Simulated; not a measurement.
# The perfect armchair germanene nanoribbon (N = 7, H edges), part 2 of 3

Aim: is the armchair germanene nanoribbon (N = 7, H edges) a metal or a semiconductor?

DFT PBE, plane waves, PAW; relaxation of a wire's period (the session's first sound run).

So far. Step 2 (Relaxation of atoms and period): The cell's length comes to 7.001 Å with spin left out.

### 3. The wire at its relaxed period

This step: DFT PBE, plane waves, PAW; bands of a perfect wire.

At the relaxed period the bands are computed along the axis; those that cross an energy going forward count the channels that a perfect wire would open there.

Input file input.yaml:

```yaml
crystal:
  lattice:
    - [21.878, 0.0, 0.0]
    - [0.0, 7.67, 0.0]
    - [0.0, 0.0, 7.0007675864]
  atoms:
    - { symbol: Ge, position: [0.225972987, 0.546347924, 0.005794619] }
    - { symbol: Ge, position: [0.407605626, 0.54187004, 0.999154177] }
    - { symbol: Ge, position: [0.592394374, 0.54187004, 0.999154177] }
    - { symbol: Ge, position: [0.774027013, 0.546347924, 0.005794619] }
    - { symbol: Ge, position: [0.225972987, 0.453652076, 0.327538715] }
    - { symbol: Ge, position: [0.407605626, 0.45812996, 0.334179156] }
    - { symbol: Ge, position: [0.592394374, 0.45812996, 0.334179156] }
    - { symbol: Ge, position: [0.774027013, 0.453652076, 0.327538715] }
    - { symbol: H, position: [0.166018094, 0.503750702, 0.435618879] }
    - { symbol: H, position: [0.833981906, 0.503750702, 0.435618879] }
    - { symbol: Ge, position: [0.31556549, 0.545139039, 0.499966976] }
    - { symbol: Ge, position: [0.5, 0.546372065, 0.501307321] }
    - { symbol: Ge, position: [0.68443451, 0.545139039, 0.499966976] }
    - { symbol: Ge, position: [0.31556549, 0.454860961, 0.833366357] }
    - { symbol: Ge, position: [0.5, 0.453627935, 0.832026013] }
    - { symbol: Ge, position: [0.68443451, 0.454860961, 0.833366357] }
    - { symbol: H, position: [0.166018094, 0.496249298, 0.897714454] }
    - { symbol: H, position: [0.833981906, 0.496249298, 0.897714454] }
kpoints:
  mp_grid: { grid: [1, 1, 12] }
  band_path: { path: ["Γ", Z], npoints: 90 }
scf:
  occupations: { method: fermi_dirac, width: 0.05 }
hamiltonian:
  xc: pbe
output:
  dos: { e_range: [-5, 4] }
  write_potential: true
  write_density: true
  volumetric_format: npy
```

Launch:

```
dft run input.yaml --threads 4 --pin off --max-ram 16384MiB --backend cpu --events-out ev --progress --plain --runs-dir out
```

Numbers of over 12 decimals in the logs are rounded to 6 here.

The program printed:

```text
[...]
Crystal: 18 atoms, lattice volume = 1174.759 Å³
Basis set: ecut = 420 eV, 22975 PW (Γ)
Bands: 120, of which v1, the nominal top of the filled ones, is band 100 counted from 1 (99 counted from 0)
Symmetry: 4 space group operations
[...]
k-points: 7 of 12
[...]
SCF iter   1: F=—  HF=-60184.653433 eV  |F-HF|=—  |Δ(HF+E_count)|=         —  Δρ=1.39e-3  dr2=6.57e-2  ethr=1.77e-3  ⟨swp⟩=6.0  Hψ=3076  notcnv=0  defer=16
[...]
SCF iter   9: F=-60184.665183 eV  HF=-60184.665183 eV  |F-HF|=1.01e-7  |Δ(HF+E_count)|=   6.96e-8  Δρ=2.09e-6  dr2=5.90e-8  ethr=5.00e-11  ⟨swp⟩=11.6  Hψ=3662  notcnv=0
SCF 1 converged in 9 iterations: F = -60184.665183 eV  dr2 = 5.90e-8
[...]
NSCF: frozen V_eff on 91 k-points
WARN: The output density's exchange-correlation potential varies sharply where the density is thin. Do not read a vacuum level from v_tot or v_xc, or from such a field of the output density. On a cell that repeats whose density bears no net charge and no dipole along the vacuum's axis use v_es (v_loc + v_h of the components); under efield.dipole_correction with no amplitude use v_es + v_field, which holds any externa [...]
SCF converged after 9 iterations
Free energy (F): -60184.665183 eV
[...]
Internal energy: -60184.664188 eV  (E = F + TS)
E sigma→0 (E₀):  -60184.664685 eV
Entropy (-TS):   -0.000995 eV (-0.055 meV/atom)
Fermi energy:    -0.933384 eV
[...]
--- Band table (eV; the first three rows and the last of 7) ---
  k-point 0: bands = [... 96 lower, -1.8445, -1.6985, -1.3422, -1.1899, -0.6689, -0.5816, -0.2947, 0.1654, ... 16 higher]
  k-point 1: bands = [... 96 lower, -1.9121, -1.8251, -1.4600, -1.2700, -0.5989, -0.4584, -0.2064, 0.1425, ... 16 higher]
  k-point 2: bands = [... 96 lower, -2.0515, -1.9197, -1.6980, -1.4455, -0.4508, -0.2047, 0.0138, 0.0816, ... 16 higher]
  k-point 6: bands = [... 96 lower, -2.6003, -2.2743, -2.2550, -2.0274, -0.1291, 0.1461, 0.2181, 0.7093, ... 16 higher]
```

Elapsed: 2.3 min, on 4 threads of Arm Neoverse V1, shared host; peak memory 6.6 GiB; 9.4 min of CPU time.

In the SCF lines HF is the Harris–Foulkes energy and dr2 the Hartree energy of the density residual, in eV; the loop may stop once dr2 is under the threshold and the program's other checks hold. Hψ counts applications of the Hamiltonian.

This step gave:

```
energy at zero smearing : -60184.6647 eV
band gap                : 0.5209 eV
```

The electronic bands at the labelled points (eV, zero at the Fermi level; v1 is the highest filled band, c1 the lowest empty one):

| point | v4 | v3 | v2 | v1 | c1 | c2 | c3 | c4 |
| --- | --- | --- | --- | --- | --- | --- | --- | --- |
| Γ | -0.91 | -0.77 | -0.41 | -0.26 | 0.26 | 0.35 | 0.64 | 1.10 |
| halfway | -1.17 | -1.05 | -0.98 | -0.72 | 0.65 | 0.93 | 1.02 | 1.23 |
| Z | -1.67 | -1.34 | -1.32 | -1.09 | 0.80 | 1.08 | 1.15 | 1.64 |

The gap is 0.521 eV, with spin left out.

On this path the gap is direct, 0.52 eV, with the valence top at Γ and the conduction bottom at Γ.

### 4. At a strained period, period over the relaxed period 0.96

This step: DFT PBE, plane waves, PAW; relaxation at a fixed period.

The period is set to 0.96 times the relaxed one and the atoms relax within it: strain changes bond lengths and angles, which shifts the bands against each other. Against the first PBE run of this kind, the mesh along the wire has 9 points against 12.

The cell differs from the one that the last finished run ended in (c 7.001 → 6.721 Å).

Edit input.yaml of step 3 so:

```diff
@@ -4,3 +4,3 @@
     - [0.0, 7.67, 0.0]
-    - [0.0, 0.0, 7.0007675864]
+    - [0.0, 0.0, 6.7207368829]
   atoms:
@@ -25,3 +25,3 @@
 kpoints:
-  mp_grid: { grid: [1, 1, 12] }
+  mp_grid: { grid: [1, 1, 9] }
   band_path: { path: ["Γ", Z], npoints: 90 }
@@ -31,6 +31,6 @@
   xc: pbe
+relax:
+  max_steps: 40
+  f_tol: 0.02
 output:
-  dos: { e_range: [-5, 4] }
-  write_potential: true
-  write_density: true
-  volumetric_format: npy
+  stress: true
```

The program printed:

```text
Warning: output.stress: scf.convergence.dr2_threshold = 1e-7 eV (the SCF's general default) is looser than the 1.8e-9 eV advised for a printed stress (1e-10 eV for each atom of the cell: 18). What an SCF threshold leaves in a stress goes as its square root, and in the free energy as the threshold itself, and one threshold admits the most on a small cell: [figures from the program's tests cut] Every solve of this run  [...]
[...]
Crystal: 18 atoms, lattice volume = 1127.768 Å³
Basis set: ecut = 420 eV, 21995 PW (Γ), exchange–correlation on 300×108×90 points (8 copies of the dense FFT grid, shifted against one another)
Bands: 120, of which v1, the nominal top of the filled ones, is band 100 counted from 1 (99 counted from 0)
Symmetry: 4 space group operations
[...]
k-points: 5 of 9
[...]
SCF iter   1: F=—  HF=-60184.320849 eV  |F-HF|=—  |Δ(HF+E_count)|=         —  Δρ=1.37e-3  dr2=5.86e-2  ethr=1.77e-3  ⟨swp⟩=6.0  Hψ=2179  notcnv=0  defer=14
[...]
SCF iter   7: F=-60184.334066 eV  HF=-60184.334063 eV  |F-HF|=2.79e-6  |Δ(HF+E_count)|=   1.81e-5  Δρ=1.61e-5  dr2=2.51e-6  ethr=5.00e-9  ⟨swp⟩=4.0  Hψ=1770  notcnv=0
SCF 1 converged in 7 iterations: F = -60184.334066 eV  dr2 = 2.51e-6
[...]
relax step   1: F+E_penalty+E_count = -60184.33406590 eV  Δ(F+E_penalty+E_count) = +0.000e0 eV  max|allowed force component| = 5.610e-1 eV/Å  Δτ_max = 0.0000 Å  (7 SCF iters, dr2 threshold 1.00e-5 eV, accepted)
[...]
SCF iter   7: F=-60184.472131 eV  HF=-60184.472132 eV  |F-HF|=4.19e-7  |Δ(HF+E_count)|=   5.32e-6  Δρ=1.63e-5  dr2=3.30e-6  ethr=9.84e-9  ⟨swp⟩=4.0  Hψ=1744  notcnv=0
SCF 2 converged in 7 iterations: F = -60184.472131 eV  dr2 = 3.30e-6
relax step   2: F+E_penalty+E_count = -60184.47213148 eV  Δ(F+E_penalty+E_count) = -1.381e-1 eV  max|allowed force component| = 1.096e-1 eV/Å  Δτ_max = 0.1393 Å  (7 SCF iters, dr2 threshold 1.97e-5 eV, accepted)
SCF iter   1: F=—  HF=-60184.489406 eV  |F-HF|=—  |Δ(HF+E_count)|=         —  Δρ=1.38e-3  dr2=1.61e-2  ethr=1.06e-4  ⟨swp⟩=3.2  Hψ=982  notcnv=0  defer=47
[...]
SCF iter   7: F=-60184.486226 eV  HF=-60184.486226 eV  |F-HF|=4.45e-8  |Δ(HF+E_count)|=   7.16e-7  Δρ=4.31e-6  dr2=2.99e-7  ethr=3.75e-10  ⟨swp⟩=4.0  Hψ=1770  notcnv=0
SCF 3 converged in 7 iterations: F = -60184.486226 eV  dr2 = 2.99e-7
relax step   3: F+E_penalty+E_count = -60184.48622566 eV  Δ(F+E_penalty+E_count) = -1.409e-2 eV  max|allowed force component| = 3.556e-2 eV/Å  Δτ_max = 0.0527 Å  (7 SCF iters, dr2 threshold 7.51e-7 eV, accepted)
SCF iter   1: F=—  HF=-60184.487398 eV  |F-HF|=—  |Δ(HF+E_count)|=         —  Δρ=3.23e-4  dr2=8.88e-4  ethr=3.82e-6  ⟨swp⟩=2.0  Hψ=932  notcnv=0  defer=48
[...]
SCF iter   7: F=-60184.487098 eV  HF=-60184.487098 eV  |F-HF|=9.07e-9  |Δ(HF+E_count)|=   4.17e-8  Δρ=1.23e-6  dr2=2.44e-8  ethr=5.00e-11  ⟨swp⟩=4.0  Hψ=1770  notcnv=0
SCF 4 converged in 7 iterations: F = -60184.487098 eV  dr2 = 2.44e-8
relax step   4: F+E_penalty+E_count = -60184.48709830 eV  Δ(F+E_penalty+E_count) = -8.726e-4 eV  max|allowed force component| = 8.312e-3 eV/Å  Δτ_max = 0.0086 Å  (7 SCF iters, accepted)
[...]
the band table was solved once a step of the walk had ended and its energy, with any forces and stress, was formed, with the checks that follow a solve (2910 applications of the Hamiltonian). They found nothing against the state; the energy, forces and stress were not computed again (output.eigenvalues in the input reference)
[...]
SCF converged after 7 iterations
Free energy (F): -60184.487098 eV
[...]
Internal energy: -60184.486524 eV  (E = F + TS)
E sigma→0 (E₀):  -60184.486811 eV
Entropy (-TS):   -0.000574 eV (-0.032 meV/atom)
Fermi energy:    -0.783036 eV
[...]
--- Forces (eV/Å), atoms counted from 1 ---
  atom   1  Ge     0.00233576     0.00621166     0.00195659
  atom   2  Ge    -0.00071761    -0.00205832     0.00220892
  atom   3  Ge     0.00071761    -0.00205832     0.00220892
  atom   4  Ge    -0.00233576     0.00621166     0.00195659
  atom   5  Ge     0.00233576    -0.00621166    -0.00195659
  atom   6  Ge    -0.00071761     0.00205832    -0.00220892
  atom   7  Ge     0.00071761     0.00205832    -0.00220892
  atom   8  Ge    -0.00233576    -0.00621166    -0.00195659
  atom   9  H      0.00022928     0.00125239     0.00227559
  atom  10  H     -0.00022928     0.00125239     0.00227559
  atom  11  Ge    -0.00381864    -0.00831236     0.00666402
  atom  12  Ge    -0.00000000    -0.00184221     0.00295806
  atom  13  Ge     0.00381864    -0.00831236     0.00666402
  atom  14  Ge    -0.00381864     0.00831236    -0.00666402
  atom  15  Ge     0.00000000     0.00184221    -0.00295806
  atom  16  Ge     0.00381864     0.00831236    -0.00666402
  atom  17  H      0.00022928    -0.00125239    -0.00227559
  atom  18  H     -0.00022928    -0.00125239    -0.00227559
  max |Σ_I F_I| component: 1.52e-18 eV/Å
--- Stress (GPa, compression-positive) ---
        0.001267      -0.000000      -0.000000
       -0.000000       0.294415       0.008576
       -0.000000       0.008576       1.231518
  P = ⅓ Tr σ = 0.5091 GPa (5.091 kbar)
--- Band table (eV; the first three rows and the last of 5) ---
  k-point 0: bands = [... 96 lower, -1.6644, -1.2783, -1.1352, -1.0960, -0.4681, -0.4229, -0.0792, 0.3395, ... 16 higher]
  k-point 1: bands = [... 96 lower, -1.7993, -1.4783, -1.3467, -1.2069, -0.3818, -0.2109, 0.0626, 0.2898, ... 16 higher]
  k-point 2: bands = [... 96 lower, -1.8720, -1.8471, -1.7108, -1.4521, -0.2036, 0.1386, 0.1853, 0.3767, ... 16 higher]
  k-point 4: bands = [... 96 lower, -2.3863, -2.2831, -2.0204, -1.9095, -0.0347, 0.1939, 0.3977, 0.8192, ... 16 higher]
--- Relaxed structure (4 steps of the walk, 4 accepted, 0 SCFs on fresh bases) ---
  F+E_penalty+E_count = -60184.48709830 eV   max|allowed force component| = 8.312e-3 eV/Å
  atoms:
    - { symbol: Ge, position: [0.220894, 0.546006, 0.000328674] }
    - { symbol: Ge, position: [0.406241, 0.543357, 0.996116] }
    - { symbol: Ge, position: [0.593759, 0.543357, 0.996116] }
    - { symbol: Ge, position: [0.779106, 0.546006, 0.000328674] }
    - { symbol: Ge, position: [0.220894, 0.453994, 0.333005] }
    - { symbol: Ge, position: [0.406241, 0.456643, 0.337218] }
    - { symbol: Ge, position: [0.593759, 0.456643, 0.337218] }
    - { symbol: Ge, position: [0.779106, 0.453994, 0.333005] }
    - { symbol: H, position: [0.163057, 0.504955, 0.456314] }
    - { symbol: H, position: [0.836943, 0.504955, 0.456314] }
    - { symbol: Ge, position: [0.312893, 0.546757, 0.496435] }
    - { symbol: Ge, position: [0.5, 0.547649, 0.498373] }
    - { symbol: Ge, position: [0.687107, 0.546757, 0.496435] }
    - { symbol: Ge, position: [0.312893, 0.453243, 0.836898] }
    - { symbol: Ge, position: [0.5, 0.452351, 0.834960] }
    - { symbol: Ge, position: [0.687107, 0.453243, 0.836898] }
    - { symbol: H, position: [0.163057, 0.495045, 0.877019] }
    - { symbol: H, position: [0.836943, 0.495045, 0.877019] }
```

The job ended after 2.6 min (4 threads; peak memory 6.4 GiB; 10 min of CPU time).

Step by step:

| step | energy less that of the first step (eV) | largest force component (eV/Å) |
| --- | --- | --- |
| 1 | 0.0000 | 0.5610 |
| 2 | -0.1381 | 0.1096 |
| 3 | -0.1522 | 0.0356 |
| 4 | -0.1530 | 0.0083 |

Forces are held to the 4 operations that the run works with; a distortion that breaks them can't arise in this run.

The atoms that moved most (Å):

| atom | dx | dy | dz | length |
| --- | --- | --- | --- | --- |
| H9 | -0.065 | 0.009 | 0.139 | 0.154 |
| H10 | 0.065 | 0.009 | 0.139 | 0.154 |
| H17 | -0.065 | -0.009 | -0.139 | 0.154 |
| H18 | 0.065 | -0.009 | -0.139 | 0.154 |
| Ge1 | -0.111 | -0.003 | -0.037 | 0.117 |
| Ge4 | 0.111 | -0.003 | -0.037 | 0.117 |
| Ge5 | -0.111 | 0.003 | 0.037 | 0.117 |
| Ge8 | 0.111 | 0.003 | 0.037 | 0.117 |

Final coordinates:

```xyz
18
Lattice="21.8780 0.0000 0.0000 0.0000 7.6700 0.0000 0.0000 0.0000 6.7207" Properties=species:S:1:pos:R:3
Ge    4.8327    4.1879    0.0022
Ge    8.8877    4.1675    6.6946
Ge   12.9903    4.1675    6.6946
Ge   17.0453    4.1879    0.0022
Ge    4.8327    3.4821    2.2380
Ge    8.8877    3.5025    2.2664
Ge   12.9903    3.5025    2.2664
Ge   17.0453    3.4821    2.2380
H     3.5674    3.8730    3.0668
H    18.3106    3.8730    3.0668
Ge    6.8455    4.1936    3.3364
Ge   10.9390    4.2005    3.3494
Ge   15.0325    4.1936    3.3364
Ge    6.8455    3.4764    5.6246
Ge   10.9390    3.4695    5.6115
Ge   15.0325    3.4764    5.6246
H     3.5674    3.7970    5.8942
H    18.3106    3.7970    5.8942
```

This step gave:

```yaml
energy_at_zero_smearing: -60184.4868 eV
band_gap: 0.6279 eV
```

The electronic bands at the labelled points (eV, zero at the Fermi level; v1 is the highest filled band, c1 the lowest empty one):

| point | v4 | v3 | v2 | v1 | c1 | c2 | c3 | c4 |
| --- | --- | --- | --- | --- | --- | --- | --- | --- |
| Γ | -0.88 | -0.50 | -0.35 | -0.31 | 0.31 | 0.36 | 0.70 | 1.12 |
| halfway | -1.12 | -1.07 | -1.01 | -0.74 | 0.63 | 0.91 | 1.04 | 1.25 |
| Z | -1.70 | -1.38 | -1.36 | -1.14 | 0.74 | 1.04 | 1.13 | 1.70 |

The gap is 0.628 eV, against 0.521 eV under PBE at the relaxed period.

### 5. At a strained period, period over the relaxed period 0.98

The period is set to 0.98 times the relaxed one and the atoms relax within it: strain changes bond lengths and angles, which shifts the bands against each other. Against the first PBE run of this kind, the mesh along the wire has 9 points against 12.

The cell differs from the one that the last finished run ended in (c 6.721 → 6.861 Å).

Edit input.yaml of step 4 so:

```diff
@@ -4,3 +4,3 @@
     - [0.0, 7.67, 0.0]
-    - [0.0, 0.0, 6.7207368829]
+    - [0.0, 0.0, 6.8607522347]
   atoms:
```

The program printed:

```text
[...]
Crystal: 18 atoms, lattice volume = 1151.263 Å³
Basis set: ecut = 420 eV, 22439 PW (Γ), exchange–correlation on 300×108×96 points (8 copies of the dense FFT grid, shifted against one another)
Bands: 120, of which v1, the nominal top of the filled ones, is band 100 counted from 1 (99 counted from 0)
Symmetry: 4 space group operations
[...]
- { symbol: Ge, position: [0.314421, 0.546205, 0.498473] }
    - { symbol: Ge, position: [0.5, 0.546877, 0.499879] }
    - { symbol: Ge, position: [0.685579, 0.546205, 0.498473] }
    - { symbol: Ge, position: [0.314421, 0.453795, 0.834860] }
    - { symbol: Ge, position: [0.5, 0.453123, 0.833454] }
    - { symbol: Ge, position: [0.685579, 0.453795, 0.834860] }
    - { symbol: H, position: [0.164758, 0.495488, 0.887300] }
    - { symbol: H, position: [0.835242, 0.495488, 0.887300] }
[key lines of the parts left out:]
SCF converged after 7 iterations
Free energy (F): -60184.621313 eV
Fermi energy:    -0.858919 eV
P = ⅓ Tr σ = 0.3108 GPa (3.108 kbar)
```

The job ended after 2.3 min (4 threads; peak memory 6.6 GiB).

The steps of the relaxation:

| step | energy less that of the first step (eV) | largest force component (eV/Å) |
| --- | --- | --- |
| 1 | 0.0000 | 0.2370 |
| 2 | -0.0308 | 0.0524 |
| 3 | -0.0340 | 0.0152 |

Forces are held to the 4 operations that the run works with; a distortion that breaks them can't arise in this run.

The atoms that moved most (Å):

| atom | dx | dy | dz | length |
| --- | --- | --- | --- | --- |
| H10 | 0.028 | 0.006 | 0.071 | 0.077 |
| H9 | -0.028 | 0.006 | 0.071 | 0.077 |
| H18 | 0.028 | -0.006 | -0.071 | 0.077 |
| H17 | -0.028 | -0.006 | -0.071 | 0.077 |
| Ge1 | -0.049 | -0.007 | -0.019 | 0.053 |
| Ge4 | 0.049 | -0.007 | -0.019 | 0.053 |
| Ge5 | -0.049 | 0.007 | 0.019 | 0.053 |
| Ge8 | 0.049 | 0.007 | 0.019 | 0.053 |

Final coordinates:

```xyz
18
Lattice="21.8780 0.0000 0.0000 0.0000 7.6700 0.0000 0.0000 0.0000 6.8608" Properties=species:S:1:pos:R:3
Ge    4.8946    4.1838    0.0207
Ge    8.9039    4.1625    6.8454
Ge   12.9741    4.1625    6.8454
Ge   16.9834    4.1838    0.0207
Ge    4.8946    3.4862    2.2662
Ge    8.9039    3.5075    2.3022
Ge   12.9741    3.5075    2.3022
Ge   16.9834    3.4862    2.2662
H     3.6046    3.8696    3.0601
H    18.2734    3.8696    3.0601
Ge    6.8789    4.1894    3.4199
Ge   10.9390    4.1945    3.4295
Ge   14.9991    4.1894    3.4199
Ge    6.8789    3.4806    5.7278
Ge   10.9390    3.4755    5.7181
Ge   14.9991    3.4806    5.7278
H     3.6046    3.8004    6.0875
H    18.2734    3.8004    6.0875
```

The gap is 0.571 eV, against 0.521 eV under PBE at the relaxed period.

(Continued in part 3 of 3.)

[Logs are printed without paths, hosts, clocks, repeated set-up lines and the standing remarks that a program may print on its own settings, such as how far it seeks lower states.]

[Hosts, paths, dates, database ids (printed as entryN), source tags and the programs' standing remarks are cut or masked in the printed files.]
